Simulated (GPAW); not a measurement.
# 1T-PdSTe monolayer: work function by functional and basis, part 2 of 2

Wanted: work functions and dipole of 1T-PdSTe monolayer, with the cost of each level. Where a layer proves gapped, the work function hangs on where the smearing puts the Fermi level, and the band edges take its place.

GPAW 26.7.0; GPAW, PAW setups; layer in a repeated cell with vacuum, relaxation of atoms and in-plane cell (the session's first sound run).

So far, upper work function (eV): step 3 (the slab's potential, PBE, GPAW) 5.94; step 4 (revPBE) 5.85; step 5 (LDA) 6.14; step 6 (RPBE) 5.86.

## (7) Self-consistent run: xc = "vdW-DF2"

The same geometry under vdW-DF2, to see how far the functional moves the levels against the vacuum (the van der Waals functionals take revPBE setups).

File run.py:

```python
import json
import numpy as np
from ase import Atoms
from gpaw import GPAW, PW

slab = Atoms(
    ['Te', 'Pd', 'S'],
    positions=[
        [1.90011, 1.09703, 9.00000],
        [0.00000, -0.00000, 10.44199],
        [-0.00000, 2.19406, 11.61726]],
    cell=[[3.80021, 0.0, 0.0], [-1.90011, 3.29109, 0.0], [0.0, 0.0, 20.6173]],
    pbc=[True, True, False])

slab.calc = GPAW(mode=PW(400), xc='vdW-DF2', kpts={'size': (9, 9, 1), 'gamma': True},
                 occupations={'name': 'fermi-dirac', 'width': 0.05}, nbands='160%',
                 convergence={'density': 1e-05}, maxiter=200,
                 poissonsolver={'dipolelayer': 'xy'},
                 symmetry={'tolerance': 1e-3}, txt='slab.txt')
result = {}
energy = slab.get_potential_energy()
fermi = slab.calc.get_fermi_level()
v = slab.calc.get_electrostatic_potential().mean((0, 1)) - fermi
n = slab.calc.get_pseudo_density().mean((0, 1))
L = slab.cell[2, 2]
z = np.arange(len(v)) * L / len(v)
low, high = slab.positions[:, 2].min(), slab.positions[:, 2].max()
below, above = np.interp([low - 6.8, high + 6.8], z, v)
slopes = [np.interp(x, z, np.gradient(v, z)) for x in (low - 6.8, high + 6.8)]
eps = np.array([[slab.calc.get_eigenvalues(k, s) for k in range(len(slab.calc.get_ibz_k_points()))]
                for s in range(slab.calc.get_number_of_spins())]) - fermi
top, bottom = eps[eps < 0].max(), eps[eps > 0].min()
dipole = slab.get_dipole_moment()[2]
print(f'energy {energy:.4f} eV, Fermi level {fermi:.4f} eV, dipole {dipole:.5f} e A')
print(f'potential 6.8 A off the faces, from the Fermi level: lower {below:.4f} eV, upper {above:.4f} eV')
print(f'slope of the potential there: lower {slopes[0]:.5f}, upper {slopes[1]:.5f} eV/A')
print(f'nearest levels on the mesh: {top:.4f} and {bottom:.4f} eV')
print('magnetic moment', round(slab.get_magnetic_moment(), 3))
result.update(energy=energy, fermi=fermi, dipole=dipole, below=below, above=above, slopes=slopes, edges=[top, bottom],
              z=z.tolist(), v=v.tolist(), n=n.tolist(), positions=slab.positions.tolist(),
              forces=slab.get_forces(apply_constraint=False).tolist(), moments=slab.get_magnetic_moments().tolist())
json.dump(result, open('result.json', 'w'))
```

Launch:

```
$ OMP_NUM_THREADS=1 OPENBLAS_NUM_THREADS=1 python run.py
```

It took 43 s on 1 thread of Arm Neoverse V2, shared host; peak memory 0.37 GiB.

This step gave:

| Item | Value |
| --- | --- |
| dipole along the normal | -0.1060 e·Å |
| levels nearest the Fermi level on the mesh | -0.2259, 0.2176 eV from the Fermi level |
| upper work function | 6.354 eV |
| lower work function | 4.827 eV |
| upper ionisation energy | 6.580 eV |

Table of electrostatic potential energy of an electron (without an applied field's), less the Fermi level, planar mean by z:

z (Å), electrostatic potential energy of an electron (without an applied field's), less the Fermi level, planar mean (eV) and a bar from the least value:
```
      0.0        5.6 #############################
      0.5        4.8 ############################
      1.0        4.8 ############################
      1.5        4.8 ############################
      2.0        4.8 ############################
      2.5        4.8 ############################
      3.0        4.8 ############################
      3.5        4.8 ############################
      4.0        4.8 ############################
      4.5        4.8 ############################
      5.0        4.8 ############################
      5.5        4.8 ############################
      6.0        4.8 ############################
      6.5        4.7 ############################
      7.0        4.5 ############################
      7.5        3.7 ###########################
      8.0        0.9 #######################
      8.5       -7.8 #############
      9.0      -18.0 
      9.5       -9.9 ##########
     10.0       -8.0 ############
     10.5      -11.9 ########
     11.0       -6.8 ##############
     11.5      -11.6 ########
     12.0       -3.9 #################
     12.5        3.8 ###########################
     13.0        5.8 #############################
     13.5        6.2 ##############################
     14.0        6.3 ##############################
     14.5        6.3 ##############################
     15.0        6.4 ##############################
     15.5        6.4 ##############################
     16.0        6.4 ##############################
     16.5        6.4 ##############################
     17.0        6.4 ##############################
     17.5        6.4 ##############################
     18.0        6.4 ##############################
     18.5        6.4 ##############################
     19.0        6.4 ##############################
     19.5        6.4 ##############################
     20.0        6.4 ##############################
     20.5        5.9 #############################
```

The highest filled level lies 0.226 eV under the Fermi level, so the ionisation energy from the upper face is 6.354 + 0.226 = 6.580 eV, against 6.177 eV in the base run.

## (8) OptPBE vdW: xc = "optPBE-vdW"

The same geometry under optPBE-vdW, to see how far the functional moves the levels against the vacuum (the van der Waals functionals take revPBE setups).

Changes to run.py since step 7:

```diff
@@ -14,3 +14,3 @@
 
-slab.calc = GPAW(mode=PW(400), xc='vdW-DF2', kpts={'size': (9, 9, 1), 'gamma': True},
+slab.calc = GPAW(mode=PW(400), xc='optPBE-vdW', kpts={'size': (9, 9, 1), 'gamma': True},
                  occupations={'name': 'fermi-dirac', 'width': 0.05}, nbands='160%',
```

Wall time 48 s (1 thread); peak memory 0.37 GiB.

Numbers from this step:

```yaml
dipole_along_the_normal: -0.1032 e·Å
levels_nearest_the_fermi_level_on_the_mesh: -0.2298, 0.2139 eV from the Fermi level
upper_work_function: 6.179 eV
lower_work_function: 4.691 eV
upper_ionisation_energy: 6.409 eV
```

Electrostatic potential energy of an electron (without an applied field's), less the Fermi level, planar mean against z:

z (Å), electrostatic potential energy of an electron (without an applied field's), less the Fermi level, planar mean (eV) and a bar from the least value:
```
        0        5.4 #############################
        1        4.7 ############################
        2        4.7 ############################
        3        4.7 ############################
        4        4.7 ############################
        5        4.7 ############################
        6        4.7 ############################
        7        4.4 ############################
        8        0.9 #######################
        9      -17.9 
       10       -7.9 #############
       11       -6.7 ##############
       12       -3.9 #################
       13        5.6 #############################
       14        6.1 ##############################
       15        6.2 ##############################
       16        6.2 ##############################
       17        6.2 ##############################
       18        6.2 ##############################
       19        6.2 ##############################
       20        6.2 ##############################
```

The highest filled level lies 0.230 eV under the Fermi level, so the ionisation energy from the upper face is 6.179 + 0.230 = 6.409 eV, against 6.177 eV in the base run.

## (9) Real-space grid: mode = "fd"

A real-space grid is a second complete basis, so it checks the plane-wave result.

Changes to run.py since step 8:

```diff
@@ -3,3 +3,3 @@
 from ase import Atoms
-from gpaw import GPAW, PW
+from gpaw import GPAW
 
@@ -14,3 +14,3 @@
 
-slab.calc = GPAW(mode=PW(400), xc='optPBE-vdW', kpts={'size': (9, 9, 1), 'gamma': True},
+slab.calc = GPAW(mode='fd', h=0.18, xc='PBE', kpts={'size': (9, 9, 1), 'gamma': True},
                  occupations={'name': 'fermi-dirac', 'width': 0.05}, nbands='160%',
```

Run time: 2.4 min. Hardware: 1 thread; peak memory 0.55 GiB.

Numbers from this step:

```yaml
dipole_along_the_normal: -0.1014 e·Å
levels_nearest_the_fermi_level_on_the_mesh: -0.2400, 0.2142 eV from the Fermi level
upper_work_function: 5.936 eV
lower_work_function: 4.470 eV
upper_ionisation_energy: 6.176 eV
```

The highest filled level lies 0.240 eV under the Fermi level, so the ionisation energy from the upper face is 5.936 + 0.240 = 6.176 eV, against 6.177 eV in the base run.

## (10) Atomic orbitals: mode = "lcao"

Atom-centred orbitals end a few angstrom from the surface, which tests how much the density's tail matters.

Changes to run.py since step 9:

```diff
@@ -14,4 +14,4 @@
 
-slab.calc = GPAW(mode='fd', h=0.18, xc='PBE', kpts={'size': (9, 9, 1), 'gamma': True},
-                 occupations={'name': 'fermi-dirac', 'width': 0.05}, nbands='160%',
+slab.calc = GPAW(mode='lcao', basis='dzp', h=0.18, xc='PBE', kpts={'size': (9, 9, 1), 'gamma': True},
+                 occupations={'name': 'fermi-dirac', 'width': 0.05}, nbands='120%',
                  convergence={'density': 1e-05}, maxiter=200,
```

Elapsed: 69 s, on 1 thread; peak memory 0.33 GiB.

This step gave:

| Property | Result |
| --- | --- |
| dipole along the normal | -0.1099 e·Å |
| levels nearest the Fermi level on the mesh | -0.2055, 0.1900 eV from the Fermi level |
| upper work function | 6.044 eV |
| lower work function | 4.455 eV |

The highest filled level lies 0.205 eV under the Fermi level, so the ionisation energy from the upper face is 6.044 + 0.205 = 6.249 eV, against 6.177 eV in the base run.

## (11) Cost and result by level

Times are for 1 thread of Arm Neoverse V2, shared host. Results by setting:

| no. | run | upper work function (eV) | lower work function (eV) | time | memory (GiB) |
| --- | --- | --- | --- | --- | --- |
| 1 | pw | 5.936 | 4.468 | 35 s | 0.21 |
| 2 | revPBE | 5.849 | 4.366 | 34 s | 0.21 |
| 3 | LDA | 6.144 | 4.724 | 34 s | 0.2 |
| 4 | RPBE | 5.857 | 4.365 | 34 s | 0.21 |
| 5 | vdW DF2 | 6.354 | 4.827 | 43 s | 0.37 |
| 6 | optPBE vdW | 6.179 | 4.691 | 48 s | 0.37 |
| 7 | fd | 5.936 | 4.470 | 2.4 min | 0.55 |
| 8 | lcao | 6.044 | 4.455 | 69 s | 0.33 |

## (12) Side by side

Results and costs are gathered.

This step: comparison of work functions, dipole and cost (GPAW 26.7.0).

Ladder, by row:

| step | code | work function, upper (eV) | work function, lower (eV) | dipole (e Å) | wall time (s) | peak memory (GiB) | threads |
| --- | --- | --- | --- | --- | --- | --- | --- |
| pw | GPAW | 5.936 | 4.468 | -0.1019 | 35 | 0.21 | 1 |
| revPBE | GPAW | 5.849 | 4.366 | -0.1029 | 33.76 | 0.21 | 1 |
| LDA | GPAW | 6.144 | 4.724 | -0.09855 | 33.71 | 0.2 | 1 |
| RPBE | GPAW | 5.857 | 4.365 | -0.1036 | 34.48 | 0.21 | 1 |
| vdW-DF2 | GPAW | 6.354 | 4.827 | -0.106 | 43.26 | 0.37 | 1 |
| optPBE-vdW | GPAW | 6.179 | 4.691 | -0.1032 | 47.77 | 0.37 | 1 |
| fd | GPAW | 5.936 | 4.47 | -0.1014 | 142.4 | 0.55 | 1 |
| lcao | GPAW | 6.044 | 4.455 | -0.1099 | 69.14 | 0.33 | 1 |

## (13) What came out

| Property | Result |
| --- | --- |
| work function, upper and lower face (Fermi level placed in the gap by the smearing) | 5.936 and 4.468 eV |
| ionisation energy from the upper face (highest filled level on the mesh) | 6.18 eV |
| electron affinity from the upper face (lowest empty Kohn-Sham level on the mesh) | 5.72 eV |
| dipole along the normal | -0.102 e Å |

**Reading.** With plane waves and PBE the ionisation energy from the upper face is 6.18 eV and the Kohn-Sham electron affinity 5.72 eV. The two faces differ by 1.5 eV, the step that the slab's dipole makes (e p/(ε0 A) gives 1.5 eV), so the dipole layer is needed. The levels nearest the Fermi level on the mesh lie 0.455 eV apart, so the slab is gapped there: the smearing puts the Fermi level inside the gap, and from either face the ionisation energy is the work function plus 0.24 eV. Both are Kohn-Sham levels on the mesh, and semilocal gaps are too small, so the affinity tends to come out too large and the ionisation energy too small. Work functions of a gapped slab move with the place of the Fermi level in the gap; over the runs without a planted fault the highest filled level on the mesh lies 6.10 (revPBE) to 6.58 eV (vdW-DF2) under the upper vacuum level. With elements this heavy, spin-orbit coupling can move band edges by tenths of an eV. The relaxation of atoms and cell ran in a fully periodic cell without the dipole layer, so the atoms of this polar layer felt a small spurious field. The layer's cell and atoms come from the relaxation; spin-orbit coupling and temperature are left out.

[Logs are printed without paths, hosts, clocks, repeated set-up lines and the standing remarks that a program may print on its own settings, such as how far it seeks lower states.]

[Hosts, paths, dates, database ids (printed as entryN), source tags and the programs' standing remarks are cut or masked in the printed files.]
